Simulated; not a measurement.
## CaTiO3 (model cell, started as cubic perovskite with Ti in the octahedra): a soft mode frozen in

Aim: this structure of CaTiO3 (model cell, started as cubic perovskite with Ti in the octahedra) is to be tested for unstable modes, and one is followed downhill.

Calculated with an electronic-structure code; DFT PBEsol, scalar-relativistic, plane waves, PAW; PAW set soft_1.

Most raw output is cut from this account.

## 1. The structure

Symmetry: Pm-3m, No. 221, cubic system. The conventional cell has a = 3.841 Å, b = 3.841 Å, c = 3.841 Å, α = 90.00°, β = 90.00°, γ = 90.00°. Ca has 12 O at 2.72 Å nearest. Nearest to Ti lie 6 O at 1.92 Å. Nearest to O lie 2 Ti at 1.92 Å and 4 Ca at 2.72 Å. Farther neighbours and most contacts between anions are not listed.

## 2. Response at finite wavevector

The cell comes from relaxations at this level that are not shown. Stability and thermal properties need the whole zone. Linear response on a 4×4×4 q mesh gives force constants as far as a supercell of that size would, and the tensors from the zone-centre run are typed in so that the long-range dipole term is interpolated apart.

Input file input.yaml:

```yaml
crystal:
  lattice:
    - [3.8414739575, 0.0, 0.0]
    - [0.0, 3.8414739575, 0.0]
    - [0.0, 0.0, 3.8414739575]
  atoms:
    - { symbol: Ca, position: [0.0, 0.0, 0.0] }
    - { symbol: Ti, position: [0.5, 0.5, 0.5] }
    - { symbol: O, position: [0.5, 0.5, 0.0] }
    - { symbol: O, position: [0.5, 0.0, 0.5] }
    - { symbol: O, position: [0.0, 0.5, 0.5] }
kpoints:
  mp_grid: { grid: [8, 8, 8] }
hamiltonian:
  xc: pbesol
  pseudopotentials: { kind: paw, paw: { folder: soft_1 }, xc_functional: pbe }
scf:
  occupations: { method: fixed }
output:
  eigenvalues: true
phonons:
  method: dfpt
  qmesh: [4, 4, 4]
  temperatures: { t_max: 1000, t_step: 50 }
  qpath:
    path:
      - [[0.0, 0.0, 0.0], [0.0, 0.5, 0.0], [0.5, 0.5, 0.0], [0.0, 0.0, 0.0], [0.5, 0.5, 0.5], [0.0, 0.5, 0.0]]
      - [[0.5, 0.5, 0.5], [0.5, 0.5, 0.0]]
    npoints: 10
  non_analytic_term:
    high_frequency_dielectric_tensor: [[6.2775, 0.0, 0.0], [0.0, 6.2775, 0.0], [0.0, 0.0, 6.2775]]
    born_effective_charges:
      - { species: Ca, tensor: [[2.5789, 0.0, 0.0], [0.0, 2.5789, 0.0], [0.0, 0.0, 2.5789]] }
      - { species: Ti, tensor: [[7.2581, 0.0, 0.0], [0.0, 7.2581, 0.0], [0.0, 0.0, 7.2581]] }
      - { species: O, tensor: [[-2.0228, 0.0, 0.0], [0.0, -2.0228, 0.0], [0.0, 0.0, -5.7914]] }
      - { species: O, tensor: [[-2.0228, 0.0, 0.0], [0.0, -5.7914, 0.0], [0.0, 0.0, -2.0228]] }
      - { species: O, tensor: [[-5.7914, 0.0, 0.0], [0.0, -2.0228, 0.0], [0.0, 0.0, -2.0228]] }
    source: "zone-centre run at this cell"
```

Command:

```sh
> dft run input.yaml --threads 8 --pin off --max-ram 16384MiB --backend cpu --events-out ev --progress --plain --runs-dir out
```

Elapsed: 6.2 min, on 8 threads of Intel Xeon at 2.70GHz, shared host; peak memory 2.1 GiB.

Numbers from this step:

| Item | Value |
| --- | --- |
| gap on the k-mesh | 1.894 eV |
| volume per atom | 11.34 Å³ |
| sum-rule residual before enforcement | 1.94e-4 eV/Å² |
| lowest frequency on the path | -208.2 cm⁻¹ |
| point group | m-3m |
| highest frequency on the path or at a solved wavevector | 888.6 cm⁻¹ |
| highest optical mode at the zone centre (no LO-TO term) | 586.3 cm⁻¹ |
| lowest optical zone-centre mode | -142.0 cm⁻¹ |
| lowest mode on the q mesh (acoustic modes at Γ apart) | -208.2 cm⁻¹ |

Frequencies (cm⁻¹) solved at each irreducible wavevector; negative means imaginary. Frequencies by wavevector, by row:

```csv
q in reciprocal lattice units,star,mode 1,mode 2,mode 3,mode 4,mode 13,mode 14,mode 15
0 0 0,1,-142,-142,-142,0,586.3,586.3,586.3
0 0 0.25,6,-95.3,-95.3,76.5,76.5,576.5,576.5,825.6
0 0 -0.5,3,42.8,42.8,84.8,84.8,564.9,564.9,809.9
0 0.25 0.25,12,-94.8,-44.9,50.5,102.8,566.4,590.8,846
0 0.25 -0.5,12,-100.5,53.6,61.2,68.5,554.4,582.4,841.3
0 -0.5 -0.5,3,-197.2,18.6,18.6,75.8,541.6,573.8,853.4
0.25 0.25 0.25,8,-79.9,-79.9,-68.9,74.7,578.8,578.8,865.1
0.25 0.25 -0.5,12,-121,-86,-59.1,68,565.4,572,865.9
0.25 -0.5 -0.5,6,-202.7,-107.9,-107.9,86.4,554.7,560.1,876.2
-0.5 -0.5 -0.5,1,-208.2,-208.2,-208.2,94.9,544.9,544.9,888.6
```

Interpolated from a 4×4×4 q mesh, with the LO-TO term (at Γ the limit along the path; where Γ stands inside the path, tables give the limit on arrival). The phonon branches at the labelled points (cm⁻¹):

```csv
point,branch 1,branch 2,branch 3,branch 4,branch 12,branch 13,branch 14,branch 15
Γ,-142,-142,0,0,429,586,586,830
halfway,-95,-95,76,76,472,576,576,826
X,43,43,85,85,529,565,565,810
halfway,-100,54,61,68,516,554,582,841
M,-197,19,19,76,495,542,574,853
halfway,-95,-45,50,103,469,566,591,846
Γ,-142,-142,0,0,429,586,586,830
halfway,-80,-80,-69,75,465,579,579,865
R,-208,-208,-208,95,446,545,545,889
halfway,-121,-86,-59,68,501,565,572,866
X,43,43,85,85,529,565,565,810
jump to R,-208,-208,-208,95,446,545,545,889
halfway,-203,-108,-108,86,477,555,560,876
M,-197,19,19,76,495,542,574,853
```

Symmetry leaves 10 wavevectors to solve. The lowest mode among them, the acoustic zeros apart, lies at q = (-0.5, -0.5, -0.5) and is imaginary, 208.2i cm⁻¹, so the energy falls along it.

## 3. The mode frozen in, largest atomic shift 0 Å

The mode followed lies at q = (-0.5, -0.5, -0.5) with frequency 208.2i cm⁻¹ and is 3-fold degenerate, the softest among the wavevectors solved. At small amplitude the distorted cell has space group no. 74 by a symmetry search on the positions. The undistorted cell that holds it gives the zero of energy on the same k mesh.

System of this step: CaTiO3 (model cell, started as cubic perovskite with Ti in the octahedra). It takes space group Pm-3m (No. 221, cubic). Conventional cell: a = 3.841 Å, b = 3.841 Å, c = 3.841 Å, α = 90.00°, β = 90.00°, γ = 90.00°. Nearest to Ca lie 12 O at 2.72 Å. Nearest to Ti lie 6 O at 1.92 Å. Nearest to O lie 2 Ti at 1.92 Å and 4 Ca at 2.72 Å. Farther neighbours and most contacts between anions are not listed.

Input file input.yaml:

```yaml
crystal:
  lattice:
    - [3.8414739575, 3.8414739575, 0.0]
    - [3.8414739575, 0.0, 3.8414739575]
    - [3.8414739575, 0.0, -3.8414739575]
  atoms:
    - { symbol: Ca, position: [0.0, 0.5, 0.5] }
    - { symbol: Ca, position: [0.0, 0.0, 0.0] }
    - { symbol: Ti, position: [0.5, 0.25, 0.75] }
    - { symbol: Ti, position: [0.5, 0.75, 0.25] }
    - { symbol: O, position: [0.5, 0.5, 0.5] }
    - { symbol: O, position: [0.5, 0.0, 0.0] }
    - { symbol: O, position: [0.0, 0.5, 0.0] }
    - { symbol: O, position: [0.0, 0.0, 0.5] }
    - { symbol: O, position: [0.5, 0.0, 0.5] }
    - { symbol: O, position: [0.5, 0.5, 0.0] }
kpoints:
  mp_grid: { grid: [8, 8, 8] }
hamiltonian:
  xc: pbesol
  pseudopotentials: { kind: paw, paw: { folder: soft_1 }, xc_functional: pbe }
scf:
  occupations: { method: gaussian, width: 0.02 }
output:
  forces: true
  stress: true
  eigenvalues: true
```

It took 2.5 s on 8 threads; peak memory 0.67 GiB; 14 s of CPU time.

Numbers from this step:

| Property | Result |
| --- | --- |
| pressure | -0.004983 GPa |
| energy from the undistorted cell | 0 meV/atom |

At this level the gap is 1.89 eV on the k-mesh of the self-consistent run, which can miss the band edges.

## 4. The mode frozen in, largest atomic shift 0.45 Å

The atoms are moved along the unstable eigenvector, the largest shift by 0.45 Å, with the cell fixed.

input.yaml, the sections that differ from step 3:

```yaml
crystal:
  lattice:
    - [3.8414739575, 3.8414739575, 0.0]
    - [3.8414739575, 0.0, 3.8414739575]
    - [3.8414739575, 0.0, -3.8414739575]
  atoms:
    - { symbol: Ca, position: [0.0, 0.5, 0.5] }
    - { symbol: Ca, position: [0.0, 0.0, 0.0] }
    - { symbol: Ti, position: [0.5, 0.25, 0.75] }
    - { symbol: Ti, position: [0.5, 0.75, 0.25] }
    - { symbol: O, position: [0.5828322813, 0.4171677187, 0.4171677187] }
    - { symbol: O, position: [0.4171677187, 0.0828322813, 0.0828322813] }
    - { symbol: O, position: [0.0, 0.5414161407, -0.0414161407] }
    - { symbol: O, position: [0.0, -0.0414161407, 0.5414161407] }
    - { symbol: O, position: [0.5, -0.0414161407, 0.5414161407] }
    - { symbol: O, position: [0.5, 0.5414161407, -0.0414161407] }
# kpoints, hamiltonian, scf, output: as in step 3
```

It took 6.5 s on 8 threads; peak memory 0.86 GiB; 44 s of CPU time.

This step gave:

```yaml
pressure: -3.799 GPa
gap_on_the_k_mesh: 2.150 eV
energy_from_the_undistorted_cell: -49.80 meV/atom
```

The energy, extrapolated to zero smearing, is -49.80 meV/atom against the undistorted cell.

The run ends at a pressure of -3.80 GPa, with forces up to 0.47 eV/Å.

## 5. Energy along the mode, all amplitudes (two of the runs are shown above)

An imaginary frequency means negative curvature, so the energy should fall and then rise again as anharmonic terms take over.

This step gave:

```
depth at the lowest point sampled  : 49.80 meV/atom
largest atomic shift at that point : 0.45 Å
```

Table of energy from the parent by largest atomic shift:

```
largest atomic shift (Å)  energy from the parent (meV/atom)
                   0.000                                  0
                   0.040                             -0.813
                   0.080                              -3.21
                   0.140                              -9.45
                   0.220                              -21.4
                   0.320                              -37.9
                   0.450                              -49.8
                   0.600                              -23.6
```

Displacement at unit largest shift by atom:

```csv
atom,x (Å),y (Å),z (Å),size
Ca1,0.000,0.000,0.000,0.000
Ca2,0.000,0.000,0.000,0.000
Ti3,0.000,0.000,0.000,0.000
Ti4,0.000,0.000,0.000,0.000
O5,-0.707,0.707,0.000,1.000
O6,0.707,-0.707,0.000,1.000
O7,0.000,0.000,0.707,0.707
O8,0.000,0.000,-0.707,0.707
O9,0.000,0.000,-0.707,0.707
O10,0.000,0.000,0.707,0.707
```

The lowest of the steps tried is at 0.45 Å, 49.8 meV/atom below the parent; the bottom of the well need not coincide with a step.

## 6. Relaxing from the distorted cell

Starting from the lowest point found, all atoms and the cell are let go, so that strain and other modes of the same symmetry can join in.

Edit input.yaml of step 4 so:

```diff
@@ -22,3 +22,3 @@
 scf:
-  occupations: { method: gaussian, width: 0.02 }
+  occupations: { method: fixed }
 output:
@@ -27 +27,6 @@
   eigenvalues: true
+relax:
+  adjacent_minimum: "off"
+  f_tol: 0.002
+  max_steps: 120
+  cell: { stress_tol: 0.03 }
```

The job ended after 58 s (8 threads; peak memory 0.92 GiB; 6.7 min of CPU time).

Relaxation path:

```
step  energy less that of the first step (eV)  largest force component (eV/Å)  pressure (GPa)  volume (Å³)
   1                                   0.0000                          0.3348           -3.80       113.38
   2                                  -0.0774                          0.1894           -0.30       111.04
   3                                  -0.0915                          0.0290            0.90       110.28
   4                                  -0.0923                          0.0193            0.12       110.72
   5                                  -0.0923                          0.0089           -0.03       110.76
   6                                  -0.0924                          0.0003            0.00       110.76
  7*                                  -0.0866                          0.0004           -0.10       110.76
   8                                  -0.0868                          0.0003            0.00       110.70
  9*                                  -0.0867                          0.0003            0.00       110.70
```

Relaxation steps marked * repeat the geometry before them on a plane-wave basis chosen anew for their cell, so energy and pressure can jump there.

Forces are held to the 8 operations that the run works with; a distortion that breaks them can't arise in this run.

```csv
"conventional cell, symmetrised",before,after,change
a (Å),5.433,5.404,-0.5 %
b (Å),7.683,7.570,-1.5 %
c (Å),5.433,5.411,-0.4 %
volume (Å³/atom),11.34,11.07,-2.4 %
```

The atoms that moved most (Å, as changes of fractional coordinates times the final cell):

| atom | dx | dy | dz | length |
| --- | --- | --- | --- | --- |
| Ca1 | 0.050 | -0.050 | 0.000 | 0.071 |
| Ca2 | -0.050 | 0.050 | 0.000 | 0.071 |
| O10 | 0.000 | 0.000 | 0.044 | 0.044 |
| O8 | 0.000 | 0.000 | -0.044 | 0.044 |
| O9 | 0.000 | 0.000 | -0.044 | 0.044 |
| O7 | 0.000 | 0.000 | 0.044 | 0.044 |
| O6 | 0.014 | -0.014 | 0.000 | 0.020 |
| O5 | -0.014 | 0.014 | 0.000 | 0.020 |

Numbers from this step:

```yaml
pressure: 3.81e-4 GPa
gap_on_the_k_mesh: 2.257 eV
volume_per_atom: 11.07 Å³
```

The distorted start has space group Imma; the relaxation ends in Imma.

## 7. The new phase in its own primitive cell

The relaxed structure is symmetrised, reduced to its primitive cell and relaxed tightly, as its phonons need.

input.yaml, the sections that differ from step 6:

```yaml
crystal:
  lattice:
    - [-2.7021771031, 3.7851562153, 2.7057386274]
    - [2.7021771031, -3.7851562153, 2.7057386274]
    - [2.7021771031, 3.7851562153, -2.7057386274]
  atoms:
    - { symbol: Ca, position: [0.26308494, 0.01308494, 0.25] }
    - { symbol: Ca, position: [0.73691506, 0.98691506, 0.75] }
    - { symbol: Ti, position: [0.5, 0.5, 0.0] }
    - { symbol: Ti, position: [0.0, 0.5, 0.5] }
    - { symbol: O, position: [0.163404798, 0.413404798, 0.75] }
    - { symbol: O, position: [0.836595202, 0.586595202, 0.25] }
    - { symbol: O, position: [0.7028351398, 0.0, 0.2028351398] }
    - { symbol: O, position: [0.2971648602, 0.0, 0.7971648602] }
    - { symbol: O, position: [0.2971648602, 0.5, 0.2971648602] }
    - { symbol: O, position: [0.7028351398, 0.5, 0.7028351398] }
relax:
  adjacent_minimum: "off"
  f_tol: 0.001
  max_steps: 60
  cell: { stress_tol: 0.01 }
# kpoints, hamiltonian, scf, output: as in step 6
```

It took 15 s on 8 threads; peak memory 0.87 GiB.

Little changed from the start: no atom moved by 0.005 Å and no cell edge by 0.1 %.

Numbers from this step:

```
pressure           : 3.75e-4 GPa
direct gap on mesh : 2.332 eV
```

The largest force component left is 0.27 meV/Å and the pressure is 0.000 GPa, within the tolerances set. The cell now holds 11.07 Å³/atom.

## 8. Modes of the new phase

A relaxed structure may still be a saddle point, so its zone-centre modes are computed. The response to a homogeneous field gives the Born charges and the dielectric tensor.

Edit input.yaml of step 7 so:

```diff
@@ -24,9 +24,6 @@
 output:
-  forces: true
-  stress: true
   eigenvalues: true
-relax:
-  adjacent_minimum: "off"
-  f_tol: 0.001
-  max_steps: 60
-  cell: { stress_tol: 0.01 }
+phonons:
+  method: dfpt
+  dielectric: true
+  rigid_motions: translations
```

Wall time 8.6 min (8 threads); peak memory 6 GiB; 56 min of CPU time.

This step gave:

```yaml
sum_rule_residual_before_enforcement: 5.09e-5 eV/Å²
miss_of_the_charge_sum_rule: 0.003224 e
estimated_error_of_the_dielectric_tensor: 0.02210
estimated_error_of_the_born_charges: 0.02417 e
point_group: mmm
highest_optical_mode_at_the_zone_centre_no_lo_to_term: 816.7 cm⁻¹
lowest_optical_zone_centre_mode: -46.66 cm⁻¹
mean_high_frequency_dielectric_constant: 6.288
largest_born_charge_third_of_the_trace: 7.029 e
top_of_the_zone_centre_spectrum_with_the_field: 816.7 cm⁻¹
```

(Part 1 of 2 ends here.)

[Logs are printed without paths, hosts, clocks, repeated set-up lines and the standing remarks that a program may print on its own settings, such as how far it seeks lower states.]

[Hosts, paths, dates, database ids (printed as entryN), source tags and the programs' standing remarks are cut or masked in the printed files.]
